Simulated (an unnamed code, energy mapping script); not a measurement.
# CrTe in the zinc-blende structure: a spin model with pencil and paper

A handful of total energies of CrTe in the zinc-blende structure fix a spin model. One order is withheld as a test.

Main program and level: unnamed code; PBE with U = 2.45 eV on Cr d, ortho-atomic projectors, isotropic strain to volume × 0.9; plane waves, U on orthogonalised atomic orbitals unless named otherwise, collinear spin, no spin–orbit coupling.

## 1. The starting structure

It takes space group F-43m (No. 216, cubic). Conventional cell: a = 6.171 Å, b = 6.171 Å, c = 6.171 Å, α = 90.00°, β = 90.00°, γ = 90.00°. Cr has 4 Te at 2.67 Å nearest. Te has 4 Cr at 2.67 Å nearest. zincblende prototype, lattice guessed from radii. Farther neighbours and most contacts between anions are not listed.

This cell was built for the study (zincblende prototype, lattice guessed from radii), not taken from an experiment; the compound need not form in this structure.

The parent cell was relaxed beforehand in the unnamed code under PBE with U = 4.02 eV on Cr d, ortho-atomic projectors, from parallel moments.

## 2. Two of the runs

The parallel order and one order with opposed moments, in one cell and on one mesh:

The input, input.yaml:

```yaml
crystal:
  lattice:
    - [0.0, -3.0855136864, -3.0855136864]
    - [-3.0855136864, 0.0, -3.0855136864]
    - [3.0855136864, 3.0855136864, -6.1710273728]
  atoms:
    - { symbol: Cr, position: [0.5, 0.5, 0.5], spin: 3.0 }
    - { symbol: Cr, position: [0.0, 0.0, 0.0], spin: 3.0 }
    - { symbol: Te, position: [0.125, 0.125, 0.625] }
    - { symbol: Te, position: [0.625, 0.625, 0.125] }
magnetization:
  spin_polarized: true
kpoints:
  mp_grid: { grid: [9, 9, 9] }
hamiltonian:
  xc: pbe
  hubbard:
    sites:
      - { species: Cr, l: d, u_eff: 2.45 }
      - { site: 0, l: d, u_eff: 2.45, starting_ns: [{ spin: up, occupation_matrix: cr1_major }, { spin: down, occupation_matrix: cr1_minor }] }
      - { site: 1, l: d, u_eff: 2.45, starting_ns: [{ spin: up, occupation_matrix: cr1_major }, { spin: down, occupation_matrix: cr1_minor }] }
    projectors: ortho-atomic
    occupation_matrices:
      cr1_major:
        matrix:
          - [0.968, 0.0, 0.0, 0.0, 0.0]
          - [0.0, 0.879, 0.0, 0.0, 0.0]
          - [0.0, 0.0, 0.879, 0.0, 0.0]
          - [0.0, 0.0, 0.0, 0.968, 0.0]
          - [0.0, 0.0, 0.0, 0.0, 0.879]
      cr1_minor:
        matrix:
          - [0.033, 0.0, 0.0, 0.0, 0.0]
          - [0.0, 0.08, 0.0, 0.0, 0.0]
          - [0.0, 0.0, 0.08, 0.0, 0.0]
          - [0.0, 0.0, 0.0, 0.033, 0.0]
          - [0.0, 0.0, 0.0, 0.0, 0.08]
scf:
  occupations: { method: fermi_dirac, width: 0.03 }
output:
  eigenvalues: true
```

Run with:

```console
$ dft run input.yaml --threads 4 --pin off --max-ram 8192MiB --backend cpu --events-out ev --progress --plain --runs-dir out
```

Numbers of over 12 decimals in the logs are rounded to 6 here.

What it wrote:

```text
Engine: dft, aarch64-unknown-linux-gnu
Pseudopotentials: kind: paw
Pseudopotential: Cr, paw, valence charge 14, recommended cutoff 420 eV (normal), Cr.paw
Pseudopotential: Te, paw, valence charge 16, recommended cutoff 420 eV (normal), Te.paw
Functional definition: PBE
  parameter kappa = 0.804
  parameter beta = 0.066725
  exchange = pbe_x(kappa = kappa, mu = beta*pi^2/3)
[...]
k-point 0 ↑: bands = [... 26 lower, 5.7059, 5.7059, 5.8545, 5.8545, 6.2556, 8.4749, 8.4749, 9.7920, ... 6 higher]
  k-point 1 ↑: bands = [... 26 lower, 5.7038, 5.7038, 5.8410, 5.8410, 6.3196, 8.5135, 8.5135, 9.3967, ... 6 higher]
  k-point 2 ↑: bands = [... 26 lower, 5.6994, 5.6994, 5.8064, 5.8064, 6.5095, 8.6230, 8.6230, 8.8442, ... 6 higher]
  k-point 84 ↓: bands = [... 26 lower, 10.3007, 10.3027, 10.9867, 11.0126, 11.2169, 11.2996, 11.8179, 11.8334, ... 6 higher]
Occupation matrices written to <dir>
[key lines of the parts left out:]
SCF converged after 17 iterations
Magnetization: 8.0000 μB (34.0000 up, 26.0000 down)
Free energy (F): -20712.940536 eV
Fermi energy:    7.851518 eV
```

It took 36 s on 4 threads of Arm Neoverse V2, shared host; peak memory 0.89 GiB; 2.3 min of CPU time.

input.yaml: that of step 2 with these lines changed.

```diff
@@ -7,3 +7,3 @@
     - { symbol: Cr, position: [0.5, 0.5, 0.5], spin: 3.0 }
-    - { symbol: Cr, position: [0.0, 0.0, 0.0], spin: 3.0 }
+    - { symbol: Cr, position: [0.0, 0.0, 0.0], spin: -3.0 }
     - { symbol: Te, position: [0.125, 0.125, 0.625] }
@@ -20,3 +20,3 @@
       - { site: 0, l: d, u_eff: 2.45, starting_ns: [{ spin: up, occupation_matrix: cr1_major }, { spin: down, occupation_matrix: cr1_minor }] }
-      - { site: 1, l: d, u_eff: 2.45, starting_ns: [{ spin: up, occupation_matrix: cr1_major }, { spin: down, occupation_matrix: cr1_minor }] }
+      - { site: 1, l: d, u_eff: 2.45, starting_ns: [{ spin: up, occupation_matrix: cr1_minor }, { spin: down, occupation_matrix: cr1_major }] }
     projectors: ortho-atomic
```

What it wrote:

```text
[...]
Crystal: 4 atoms, lattice volume = 117.501 Å³
Basis set: ecut = 420 eV, 2297 PW (Γ)
Bands: 40, of which v1, the nominal top of the filled ones, is band 30 counted from 1 (29 counted from 0)
Symmetry: 6 space group operations
[...]
k-points: 85 of 729 (time reversal used)
[...]
Starting moments: Σ|m| = 6 μB on 2 of 4 sites
[...]
k-point 0 ↑: bands = [... 26 lower, 6.4951, 6.4951, 8.1143, 8.9719, 8.9719, 10.3886, 11.2707, 11.2707, ... 6 higher]
  k-point 1 ↑: bands = [... 26 lower, 6.4886, 6.4886, 8.0346, 8.9696, 8.9696, 10.4903, 11.2805, 11.2805, ... 6 higher]
  k-point 2 ↑: bands = [... 26 lower, 6.4720, 6.4720, 7.8541, 8.9637, 8.9637, 10.7224, 11.3056, 11.3056, ... 6 higher]
  k-point 84 ↓: bands = [... 26 lower, 5.7609, 6.3409, 6.6952, 6.9504, 7.1372, 10.4182, 10.8315, 11.2795, ... 6 higher]
Occupation matrices written to <dir>
[key lines of the parts left out:]
SCF converged after 17 iterations
Magnetization: 0.0000 μB (30.0000 up, 30.0000 down)
Free energy (F): -20712.474736 eV
Fermi energy:    7.664489 eV
```

Elapsed: 16 s, on 4 threads; peak memory 0.82 GiB.

At zero occupation width the energies are -20712.93781 and -20712.46864 eV for 2 Cr atoms, so ΔE = 1000 × (-20712.46864 − (-20712.93781)) / 2 = 234.58 meV a magnetic atom.

## 3. The orders used, and who is opposed

Each order is measured in this way from the parallel run of its own cell. n counts, for a mean magnetic atom, the neighbours of each shell whose moment is opposed.

| order | ΔE (meV) | n at 4.36 Å (of 12) | n at 6.17 Å (of 6) |
| --- | --- | --- | --- |
| compensated +− in cell A | 234.58 | 6 | 6 |
| compensated +− in cell B | 315.65 | 8 | 0 |
| uncompensated ++− in cell C | ? | 4 | 4 |

Wanted: the couplings, and ΔE of the order “uncompensated ++− in cell C”.

## 4. The equations

With E = −Σ J e·e over ordered pairs of unit vectors, an atom's energy is −Σ J (z − 2n), since each opposed neighbour turns +1 into −1. Against the parallel order, ΔE = 2 Σ n J:

- 12 J₁ + 12 J₂ = 234.58
- 16 J₁ = 315.65

Cramer's rule: the determinant of the left side is D = -192; with the column of each J replaced by the energies it is D₁ = -3788 and D₂ = 34.52. So J₁ = 19.7 meV and J₂ = -0.180 meV.

## 5. The order left out

ΔE = 8 × (19.7) + 8 × (-0.180) = 156.39 meV.

## 6. Mean-field temperature

In the lowest order (parallel) a spin feels the field h = 2 J₀ m with J₀ = Σ J (z − 2n) = (19.7) × (12) + (-0.180) × (6) = 235.7 meV. For classical unit spins m ≈ h/3k_BT near the transition, so k_BT = 2 J₀/3 and T = 2 × 235.7 / (3 × 0.08617) = 1823 K.

## 7. Outcome

| Item | Value |
| --- | --- |
| J₁, Cr–Cr at 4.36 Å | 19.7 meV |
| J₂, Cr–Cr at 6.17 Å | -0.180 meV |
| ΔE predicted for the withheld order | 156 meV |
| ΔE of the withheld run | 146 meV |
| mean-field temperature by hand | 1823 K |

**Reading.** The hand solution predicts 156.39 meV and the withheld run gave 145.91 meV, a miss of 10.47 meV on a scale of 316 meV, so these shells carry the energies well. A least-squares fit to all 4 orders gives 21.5, -0.293 and -0.915 meV, with a third shell at 7.56 Å that the hand model leaves out. The least-squares couplings give 1814 K in mean field and 1284 K by Monte Carlo, which keeps the fluctuations. Every order is gapless on its mesh at this level, so a short model of fixed moments is a rougher picture than for an insulator. This set was picked because its moments stay put and its equations are well conditioned; many sets are less well behaved. Shells left out of the hand model add to these values wherever the orders used reverse them, so each J is partly a sum. A fit with one more shell, at 8.73 Å, gives 22, -0.18, -1.0 and -0.28 meV and 1797 K in mean field. The cell was built from a prototype and relaxed before the change was imposed without further relaxation; a distortion that needs a larger cell, or another structure that the compound may prefer, is not captured.

[Logs and program files are shortened in this print: banners, set-up blocks, solver, clock and traceback lines can be left out without a mark of their own.]

[Logs are printed without paths, hosts, clocks, repeated set-up lines and the standing remarks that a program may print on its own settings, such as how far it seeks lower states.]

[Hosts, paths, dates, database ids (printed as entryN), source tags and the programs' standing remarks are cut or masked in the printed files.]

[Where a cell is said to come from a database of computed structures, the database is the Materials Project.]
